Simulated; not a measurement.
**Ga2S2 monolayer in a perpendicular field**

Aim: how the Ga2S2 monolayer screens a field along its normal, and what the field does to its bands. A positive field points along +c.

Method: plane-wave DFT, PBE-D3(BJ), built-in PAW (set soft_1); PAW set soft_1.

### 1. The structure

The cell holds 4 atoms: 2 S and 2 Ga. Its edges and angles: a = 3.588 Å, b = 3.588 Å, c = 39.839 Å, α = 90.0°, β = 90.0°, γ = 120.0°. Vacuum lies along c.

### 2. Relaxing the slab

The starting cell is a guess, so the in-plane lattice and the atoms are relaxed first, with the slab cut off from its images along the normal.

Contents of input.yaml:

```yaml
crystal:
  lattice:
    - [3.588, 0.0, 0.0]
    - [-1.794, 3.1072991488, 0.0]
    - [0.0, 0.0, 39.83875161]
  atoms:
    - { symbol: S, position: [0.3333333333, 0.6666666667, 0.4442910303] }
    - { symbol: Ga, position: [0.0, 0.0, 0.4693765504] }
    - { symbol: Ga, position: [0.0, 0.0, 0.5306234496] }
    - { symbol: S, position: [0.3333333333, 0.6666666667, 0.5557089697] }
  periodic: [true, true, false]
kpoints:
  mp_grid: { grid: [12, 12, 1] }
hamiltonian:
  xc: pbe
  dispersion: d3bj
  pseudopotentials: { kind: paw, paw: { folder: soft_1 } }
scf:
  occupations: { method: fermi_dirac, width: 0.05 }
  convergence: { dr2_threshold: 1.0e-09 }
relax:
  f_tol: 0.004
  max_steps: 90
  cell: {}
output:
  write_potential: true
  write_density: true
  volumetric_format: npy
```

The run is started by

```
dft run input.yaml --threads 2 --pin off --max-ram 3072MiB --backend cpu --events-out ev --progress --plain --runs-dir out
```

Numbers of over 12 decimals in the logs are rounded to 6 here.

The log of the run:

```text
Warning: relax.cell: scf.convergence.dr2_threshold = 1e-9 eV is looser than the 1.91867183581e-10 eV advised for a relaxation that steers and ends on the stress (1e-10 eV for each atom of the cell: 4, times the square of relax.cell.stress_2d_tol = 0.05 N/m over 14.4 Å (the atoms' height at the walk's start and 5 Å past either face), 3.463e-2 GPa, over a crystal's default 0.05). What an SCF threshold leaves in a stress goes as its square root, and in the free energy as the threshold itself, and one threshold admits the most on a small cell: [figures from the program's tests cut] Set scf.convergence.dr2_threshold to 1.91867183581e-10 eV or tighter. [rest of the remark cut]
Engine: dft, aarch64-unknown-linux-gnu
Pseudopotentials: kind: paw
Pseudopotential: S, paw, valence charge 6, recommended cutoff 420 eV (normal), soft_1/S.paw
Pseudopotential: Ga, paw, valence charge 13, recommended cutoff 420 eV (normal), soft_1/Ga.paw
Functional definition: PBE
  parameter kappa = 0.804
  parameter beta = 0.066725
  exchange = pbe_x(kappa = kappa, mu = beta*pi^2/3)
  correlation = pbe_c(beta = beta)
Crystal: 4 atoms, lattice volume = 444.162 Å³
Basis set: ecut = 420 eV, 8527 PW (Γ), exchange–correlation on 48×48×540 points (8 copies of the dense FFT grid, shifted against one another)
Bands: 23, of which v1, the nominal top of the filled ones, is band 19 counted from 1 (18 counted from 0)
Symmetry: 12 space group operations
Space group: P-6m2 (ITA 187), of the structure as read, at distance tolerance 7.6e-5 Å
k-points: 19 of 144 (time reversal used)
Non-local potential: S, projectors of the file, l = 0: 2, l = 1: 2, l = 2: 1
Non-local potential: Ga, projectors of the file, l = 0: 2, l = 1: 2, l = 2: 3, l = 3: 1
PAW form: soft (Blöchl's): semilocal exchange-correlation on the pseudo side does not see the compensation charge
PAW one-centre angular grid: S, 110 points (default); XC on 64 Gauss nodes
PAW one-centre angular grid: Ga, 590 points (default); XC on 64 Gauss nodes
Initial density: superposition of atomic densities (neutral atoms: chi_scale 0, normalization atom)
Initial wavefunctions: pseudopotential atomic-orbital guess
Functional: x = pbe(κ = 0.804, μ = 0.219515), c = pbe(β = 0.066725)
SCF iter   1: F=—  HF=-9374.007608 eV  |F-HF|=—  |Δ(HF+E_count)|=         —  Δρ=1.98e-2  dr2=1.88e0  ethr=3.10e-3  ⟨swp⟩=13.6  Hψ=3428  notcnv=0
preconditioner: auto → Resta (q_TF=auto, 1.811 Å⁻¹)  ε∞=1.6  [insulator: Δε(μ)=2.516 eV  Ē_g=13.961 eV  σ=0.050 eV  W_gap=1.00  n_scr=22 (ndim 8)  ℏωp=10.9 eV  f_vac=0.785  D(μ)=0.00/eV (n_scr^D=0)  ε∞_Penn≈1.6  vacuum switching on, ρ_ref=1.4e-2 e/Å³]
SCF iter   2: F=—  HF=-9373.584086 eV  |F-HF|=—  |Δ(HF+E_count)|=   4.24e-1  Δρ=1.01e-2  dr2=3.56e-1  ethr=3.10e-3  ⟨swp⟩=4.7  Hψ=1250  notcnv=0
SCF iter   3: F=—  HF=-9373.566781 eV  |F-HF|=—  |Δ(HF+E_count)|=   1.73e-2  Δρ=4.34e-3  dr2=1.07e-1  ethr=9.36e-4  ⟨swp⟩=4.3  Hψ=1067  notcnv=0
SCF iter   4: F=—  HF=-9373.553345 eV  |F-HF|=—  |Δ(HF+E_count)|=   1.34e-2  Δρ=1.38e-3  dr2=6.38e-3  ethr=2.81e-4  ⟨swp⟩=4.3  Hψ=1194  notcnv=0
SCF iter   5: F=—  HF=-9373.554306 eV  |F-HF|=—  |Δ(HF+E_count)|=   9.61e-4  Δρ=3.32e-4  dr2=2.93e-4  ethr=1.68e-5  ⟨swp⟩=2.9  Hψ=809  notcnv=0
SCF iter   6: F=—  HF=-9373.554216 eV  |F-HF|=—  |Δ(HF+E_count)|=   9.05e-5  Δρ=1.08e-4  dr2=3.30e-5  ethr=7.71e-7  ⟨swp⟩=2.9  Hψ=974  notcnv=0
SCF iter   7: F=—  HF=-9373.554290 eV  |F-HF|=—  |Δ(HF+E_count)|=   7.43e-5  Δρ=2.72e-5  dr2=3.45e-6  ethr=8.69e-8  ⟨swp⟩=3.4  Hψ=940  notcnv=0
SCF iter   8: F=—  HF=-9373.554303 eV  |F-HF|=—  |Δ(HF+E_count)|=   1.27e-5  Δρ=6.43e-6  dr2=1.58e-7  ethr=9.07e-9  ⟨swp⟩=3.1  Hψ=938  notcnv=0
SCF iter   9: F=—  HF=-9373.554303 eV  |F-HF|=—  |Δ(HF+E_count)|=   2.14e-7  Δρ=9.70e-7  dr2=4.97e-9  ethr=4.15e-10  ⟨swp⟩=3.4  Hψ=1058  notcnv=0
SCF iter  10: F=-9373.554303 eV  HF=-9373.554303 eV  |F-HF|=1.80e-10  |Δ(HF+E_count)|=   6.04e-9  Δρ=1.26e-7  dr2=7.21e-11  ethr=2.63e-12  ⟨swp⟩=12.2  Hψ=3977  notcnv=0
SCF 1 converged in 10 iterations: F = -9373.554303 eV  dr2 = 7.21e-11
  greatest PAW one-centre occupation: 0.994 electrons in one spin orbital (limit 2), on the Ga atom at site 1 (counted from 0), in its partial waves of l = 2
relax step   1: F+E_penalty+E_count = -9373.55430310 eV  Δ(F+E_penalty+E_count) = +0.000e0 eV  max|allowed force component| = 8.393e-1 eV/Å  Δτ_max = 0.0000 Å  P = +2.417 N/m  Ω = 444.162 Å³  fix = [c, alpha, beta]  reactions: c +0.000 N/m  (10 SCF iters, accepted)
Crystal: 4 atoms, lattice volume = 439.231 Å³
Basis set: ecut = 420 eV, 8467 PW (Γ), exchange–correlation on 48×48×540 points (8 copies of the dense FFT grid, shifted against one another)
Initial density: handed on by an earlier stage of this run
Initial wavefunctions: those handed on with the density
iter 1 solved again at ethr=1.14e-4 eV; its pass at ethr=3.10e-3 eV (dr2=4.32e-2 eV) is discarded
SCF iter   1: F=—  HF=-9373.640162 eV  |F-HF|=—  |Δ(HF+E_count)|=         —  Δρ=2.30e-3  dr2=3.93e-2  ethr=1.14e-4  ⟨swp⟩=2.2  Hψ=3555  notcnv=0
preconditioner: auto → Resta (q_TF=auto, 1.814 Å⁻¹)  ε∞=1.6  [insulator: Δε(μ)=2.588 eV  Ē_g=14.156 eV  σ=0.050 eV  W_gap=1.00  n_scr=22 (ndim 8)  ℏωp=10.9 eV  f_vac=0.786  D(μ)=0.00/eV (n_scr^D=0)  ε∞_Penn≈1.6  vacuum switching on, ρ_ref=1.5e-2 e/Å³]
SCF iter   2: F=—  HF=-9373.633521 eV  |F-HF|=—  |Δ(HF+E_count)|=   6.64e-3  Δρ=1.14e-3  dr2=1.16e-2  ethr=1.04e-4  ⟨swp⟩=4.5  Hψ=1063  notcnv=0
SCF iter   3: F=—  HF=-9373.631451 eV  |F-HF|=—  |Δ(HF+E_count)|=   2.07e-3  Δρ=6.82e-4  dr2=1.94e-3  ethr=3.05e-5  ⟨swp⟩=3.3  Hψ=777  notcnv=0
SCF iter   4: F=—  HF=-9373.631237 eV  |F-HF|=—  |Δ(HF+E_count)|=   2.14e-4  Δρ=2.54e-4  dr2=2.53e-4  ethr=5.10e-6  ⟨swp⟩=2.4  Hψ=761  notcnv=0
SCF iter   5: F=—  HF=-9373.631219 eV  |F-HF|=—  |Δ(HF+E_count)|=   1.74e-5  Δρ=5.69e-5  dr2=9.66e-6  ethr=6.66e-7  ⟨swp⟩=3.0  Hψ=931  notcnv=0
SCF iter   6: F=—  HF=-9373.631213 eV  |F-HF|=—  |Δ(HF+E_count)|=   5.70e-6  Δρ=1.20e-5  dr2=4.69e-7  ethr=2.54e-8  ⟨swp⟩=2.7  Hψ=1023  notcnv=0
SCF iter   7: F=—  HF=-9373.631224 eV  |F-HF|=—  |Δ(HF+E_count)|=   1.08e-5  Δρ=2.72e-6  dr2=2.93e-8  ethr=1.23e-9  ⟨swp⟩=2.5  Hψ=924  notcnv=0
SCF iter   8: F=—  HF=-9373.631224 eV  |F-HF|=—  |Δ(HF+E_count)|=   1.76e-8  Δρ=9.42e-7  dr2=3.09e-9  ethr=7.72e-11  ⟨swp⟩=3.0  Hψ=1018  notcnv=0
SCF iter   9: F=-9373.631224 eV  HF=-9373.631224 eV  |F-HF|=4.22e-10  |Δ(HF+E_count)|=   4.00e-9  Δρ=2.73e-7  dr2=3.22e-10  ethr=2.63e-12  ⟨swp⟩=11.8  Hψ=3876  notcnv=0
SCF 2 converged in 9 iterations: F = -9373.631224 eV  dr2 = 3.22e-10
[...]
SCF iter   2: F=—  HF=-9373.634692 eV  |F-HF|=—  |Δ(HF+E_count)|=   6.66e-5  Δρ=1.05e-4  dr2=3.82e-5  ethr=6.38e-7  ⟨swp⟩=2.1  Hψ=594  notcnv=0
SCF iter   3: F=—  HF=-9373.634685 eV  |F-HF|=—  |Δ(HF+E_count)|=   7.73e-6  Δρ=3.69e-5  dr2=2.18e-5  ethr=1.01e-7  ⟨swp⟩=2.5  Hψ=843  notcnv=0
SCF iter   4: F=—  HF=-9373.634679 eV  |F-HF|=—  |Δ(HF+E_count)|=   5.35e-6  Δρ=1.75e-5  dr2=1.87e-6  ethr=5.75e-8  ⟨swp⟩=2.9  Hψ=663  notcnv=0
SCF iter   5: F=—  HF=-9373.634693 eV  |F-HF|=—  |Δ(HF+E_count)|=   1.33e-5  Δρ=4.17e-6  dr2=5.81e-8  ethr=4.93e-9  ⟨swp⟩=3.3  Hψ=912  notcnv=0
SCF iter   6: F=—  HF=-9373.634693 eV  |F-HF|=—  |Δ(HF+E_count)|=   6.79e-8  Δρ=1.76e-6  dr2=9.19e-9  ethr=1.53e-10  ⟨swp⟩=3.2  Hψ=1037  notcnv=0
SCF iter   7: F=-9373.634693 eV  HF=-9373.634693 eV  |F-HF|=5.46e-10  |Δ(HF+E_count)|=   4.06e-9  Δρ=4.28e-7  dr2=4.93e-10  ethr=2.63e-12  ⟨swp⟩=10.4  Hψ=4218  notcnv=0
SCF 3 converged in 7 iterations: F = -9373.634693 eV  dr2 = 4.93e-10
relax step   3: F+E_penalty+E_count = -9373.63469261 eV  Δ(F+E_penalty+E_count) = -3.468e-3 eV  max|allowed force component| = 2.188e-2 eV/Å  Δτ_max = 0.0024 Å  P = +0.302 N/m  Ω = 442.891 Å³  energy of the carried Pulay correction = +4.657e-5 eV  fix = [c, alpha, beta]  reactions: c +0.000 N/m  (7 SCF iters, accepted)
[...]
relax step   4: F+E_penalty+E_count = -9373.63504223 eV  Δ(F+E_penalty+E_count) = -3.496e-4 eV  max|allowed force component| = 2.156e-2 eV/Å  Δτ_max = 0.0014 Å  P = -0.011 N/m  Ω = 445.157 Å³  energy of the carried Pulay correction = -3.636e-5 eV  fix = [c, alpha, beta]  reactions: c -0.000 N/m  (7 SCF iters, accepted)
[...]
relax step   5: F+E_penalty+E_count = -9373.63508023 eV  Δ(F+E_penalty+E_count) = -3.800e-5 eV  max|allowed force component| = 1.560e-3 eV/Å  Δτ_max = 0.0014 Å  P = +0.001 N/m  Ω = 445.014 Å³  energy of the carried Pulay correction = -3.114e-5 eV  fix = [c, alpha, beta]  reactions: c +0.000 N/m  (6 SCF iters, accepted)
Basis set: ecut = 420 eV, 8557 PW (Γ), exchange–correlation on 50×50×540 points (8 copies of the dense FFT grid, shifted against one another)
Initial wavefunctions: pseudopotential atomic-orbital guess (no wavefunctions were taken with the density)
iter 1 solved again at ethr=3.16e-6 eV; its pass at ethr=3.10e-3 eV (dr2=1.20e-3 eV) is discarded
SCF iter   1: F=—  HF=-9373.634092 eV  |F-HF|=—  |Δ(HF+E_count)|=         —  Δρ=3.76e-5  dr2=2.42e-7  ethr=3.16e-6  ⟨swp⟩=4.4  Hψ=5070  notcnv=0
eigensolver tolerance schedule: the retry pair's looser diagonalisation over-reported the residual by 4959.29 of it (diagonalisation noise at an unbounded share of the residual, at the tolerance the schedule requests for it); recorded, not acted on — ethr = c·dr2/N_el stays at c = 1.0e-1
SCF iter   2: F=—  HF=-9373.634731 eV  |F-HF|=—  |Δ(HF+E_count)|=   6.39e-4  Δρ=1.91e-5  dr2=1.88e-7  ethr=6.37e-10  ⟨swp⟩=5.2  Hψ=1658  notcnv=0
SCF iter   3: F=—  HF=-9373.634885 eV  |F-HF|=—  |Δ(HF+E_count)|=   1.54e-4  Δρ=1.30e-5  dr2=3.01e-8  ethr=4.94e-10  ⟨swp⟩=2.2  Hψ=569  notcnv=0
SCF iter   4: F=—  HF=-9373.635059 eV  |F-HF|=—  |Δ(HF+E_count)|=   1.74e-4  Δρ=4.29e-6  dr2=6.35e-9  ethr=7.92e-11  ⟨swp⟩=3.6  Hψ=919  notcnv=0
SCF iter   5: F=—  HF=-9373.635106 eV  |F-HF|=—  |Δ(HF+E_count)|=   4.69e-5  Δρ=5.15e-7  dr2=2.73e-9  ethr=1.67e-11  ⟨swp⟩=3.6  Hψ=771  notcnv=0
SCF iter   6: F=-9373.635106 eV  HF=-9373.635106 eV  |F-HF|=2.30e-8  |Δ(HF+E_count)|=   1.94e-7  Δρ=1.90e-7  dr2=2.60e-10  ethr=2.63e-12  ⟨swp⟩=13.3  Hψ=4101  notcnv=0
SCF 6 converged in 6 iterations: F = -9373.635106 eV  dr2 = 2.60e-10
  greatest PAW one-centre occupation: 0.995 electrons in one spin orbital (limit 2), on the Ga atom at site 2 (counted from 0), in its partial waves of l = 2
relax step   6: F+E_penalty+E_count = -9373.63510609 eV  Δ(F+E_penalty+E_count) = -2.586e-5 eV  max|allowed force component| = 1.565e-3 eV/Å  Δτ_max = 0.0000 Å  P = +0.001 N/m  Ω = 445.014 Å³  fix = [c, alpha, beta]  reactions: c +0.000 N/m  stress off target by 1.03e-3 N/m on what of the cell is left free  SCF on the basis re-selected at this cell (its energy is not comparable with the rows above)  (6 SCF iters)
basis re-selected at this cell: Δ(F+E_penalty+E_count) = -2.586e-5 eV, ΔP = -0.000 N/m vs the last step (what re-selecting the basis moved, of the pressure what is left beyond the Pulay correction that the steps carried, after the strain that the cell walked since its last selection, with what the two solves' SCF thresholds leave and, on support functions, any second-order correction that the steps lacked; it is no measure of the basis error at this ecutwfc). The dense FFT grid was sized anew with the basis: this SCF ran on 25×25×270 points, the steps before it on 24×24×270, so part of this shift can come from that change (see relax.cell in the input reference). [rest of the remark cut]
WARN: The input density's exchange-correlation potential varies sharply where the density is thin. Do not read a vacuum level from v_tot or v_xc, or from such a field of the output density. On a cell that repeats whose density bears no net charge and no dipole along the vacuum's axis use v_es (v_loc + v_h of the components); under efield.dipole_correction with no amplitude use v_es + v_field, which holds any external [...]
SCF converged after 6 iterations
Free energy (F): -9373.635106 eV
Harris-Foulkes:  -9373.635106 eV  (|F-HF|=2.30e-8)
Internal energy: -9373.635106 eV  (E = F + TS)
E sigma→0 (E₀):  -9373.635106 eV
Fermi energy:    -4.964911 eV
--- Per-component energies (eV) ---
  E_band       = -608.896872
  E_kinetic    = 433.598213
  E_local      = -96697.655303  (includes V_loc(G=0)·N_el)
  E_nonlocal   = -116.762217
  E_hartree    = 48440.807996
  E_xc         = -303.636323
  E_vxc        = -276.186894  (∫ρ·V_xc dr)
  E_paw        = -5200.211226  (= ΣΔE_a)
  E_vpaw       = -833.509141  (= ΣTr[D̂ρ^β])
  E_aug_tail   = -0.000430  (compensation charges beyond the density's cutoff)
  E_ewald      = 44071.063655
  E_disp       = -0.839471  (pairwise vdW)
  E_smearing   = -0.000000  (= −TS)
  E_closure    = 0.000000  (closes the sum)
  Σ components = -9373.635106   (vs F -9373.635106, Δ=0.00e0)
--- Forces (eV/Å), atoms counted from 1 ---
  atom   1  S     -0.00000000     0.00000000    -0.00018474
  atom   2  Ga     0.00000000     0.00000000     0.00156450
  atom   3  Ga     0.00000000     0.00000000    -0.00156450
  atom   4  S     -0.00000000     0.00000000     0.00018474
  max |Σ_I F_I| component: 1.39e-16 eV/Å
--- 2D stress c σ (N/m, compression-positive) ---
        0.001033      -0.000000       0.000000
       -0.000000       0.001033       0.000000
        0.000000       0.000000       0.000000
  P = ½ c Tr σ = 0.0010 N/m
--- Band table (eV; the first three rows and the last of 19) ---
  k-point 0: bands = [... 15 lower, -7.0801, -6.9835, -6.9835, -6.3758, -3.6604, -2.5908, -0.8706, -0.8706]
  k-point 1: bands = [... 15 lower, -7.4644, -7.1924, -7.0830, -6.3074, -3.2625, -2.2103, -1.2102, -0.7365]
  k-point 2: bands = [... 15 lower, -8.2790, -7.4731, -7.3342, -6.2713, -2.7154, -2.3524, -0.9700, -0.4828]
  k-point 18: bands = [... 15 lower, -9.9897, -8.4467, -7.8184, -7.6171, -3.5196, -2.3736, -1.2703, -0.4679]
--- Relaxed structure (5 steps of the walk, 5 accepted, 1 SCFs on fresh bases) ---
  F+E_penalty+E_count = -9373.63510609 eV   max|allowed force component| = 1.565e-3 eV/Å   (the final SCF, on the basis selected at the relaxed cell)
  cell:  # Å, volume = 445.0138 Å³
    - [3.591439, 1.9092444491689394e-19, 0]
    - [-1.795720, 3.110278, 0]
    - [0, 0, 39.83875161]
  atoms:
    - { symbol: S, position: [0.333333, 0.666667, 0.441811] }
    - { symbol: Ga, position: [0, -3.700743415524894e-17, 0.469244] }
    - { symbol: Ga, position: [0, -3.700743415524894e-17, 0.530756] }
    - { symbol: S, position: [0.333333, 0.666667, 0.558189] }
```

The job ended after 62 s (2 threads of Arm Neoverse V1, shared host; peak memory 0.62 GiB).

The steps of the relaxation:

```tsv
step	energy less that of the first step (eV)	largest force component (eV/Å)	volume (Å³)
1	0.0000	0.8393	444.16
2	-0.0769	0.1187	439.23
3	-0.0804	0.0219	442.89
4	-0.0807	0.0216	445.16
5	-0.0808	0.0016	445.01
6*	-0.0808	0.0016	445.01
```

Relaxation steps marked * repeat the geometry before them on a plane-wave basis chosen anew for their cell, so energy and pressure can jump there.

Forces are held to the 12 operations that the run works with; a distortion that breaks them can't arise in this run.

```tsv
cell as run	before	after	change
a (Å)	3.588	3.591	+0.1 %
b (Å)	3.588	3.591	+0.1 %
```

The atoms that moved most (Å, along periodic axes as changes of fractional coordinates times the final cell, across vacuum about the mean position):

```tsv
atom	dx	dy	dz	length
S1	0.000	0.000	-0.099	0.099
S4	0.000	0.000	0.099	0.099
Ga2	0.000	0.000	-0.005	0.005
Ga3	0.000	0.000	0.005	0.005
```

The relaxed structure:

```xyz
4
Lattice="3.5914 0.0000 0.0000 -1.7957 3.1103 0.0000 0.0000 0.0000 39.8388" Properties=species:S:1:pos:R:3
S     0.0000    2.0735   17.6012
Ga    0.0000    0.0000   18.6941
Ga    0.0000    0.0000   21.1447
S     0.0000    2.0735   22.2375
```

This step gave:

```
gap on the k-mesh : 2.542 eV
```

The lattice constant a goes from 3.588 to 3.591 Å.

(Part 1 of 2 ends here.)

[Logs are printed without paths, hosts, clocks, repeated set-up lines and the standing remarks that a program may print on its own settings, such as how far it seeks lower states.]

[Hosts, paths, dates, database ids (printed as entryN), source tags and the programs' standing remarks are cut or masked in the printed files.]

[Maps of the electrostatic potential energy from the program leave out the sawtooth potential of an applied field or a dipole correction, so their vacuum need not be flat; planar profiles and work functions include it.]
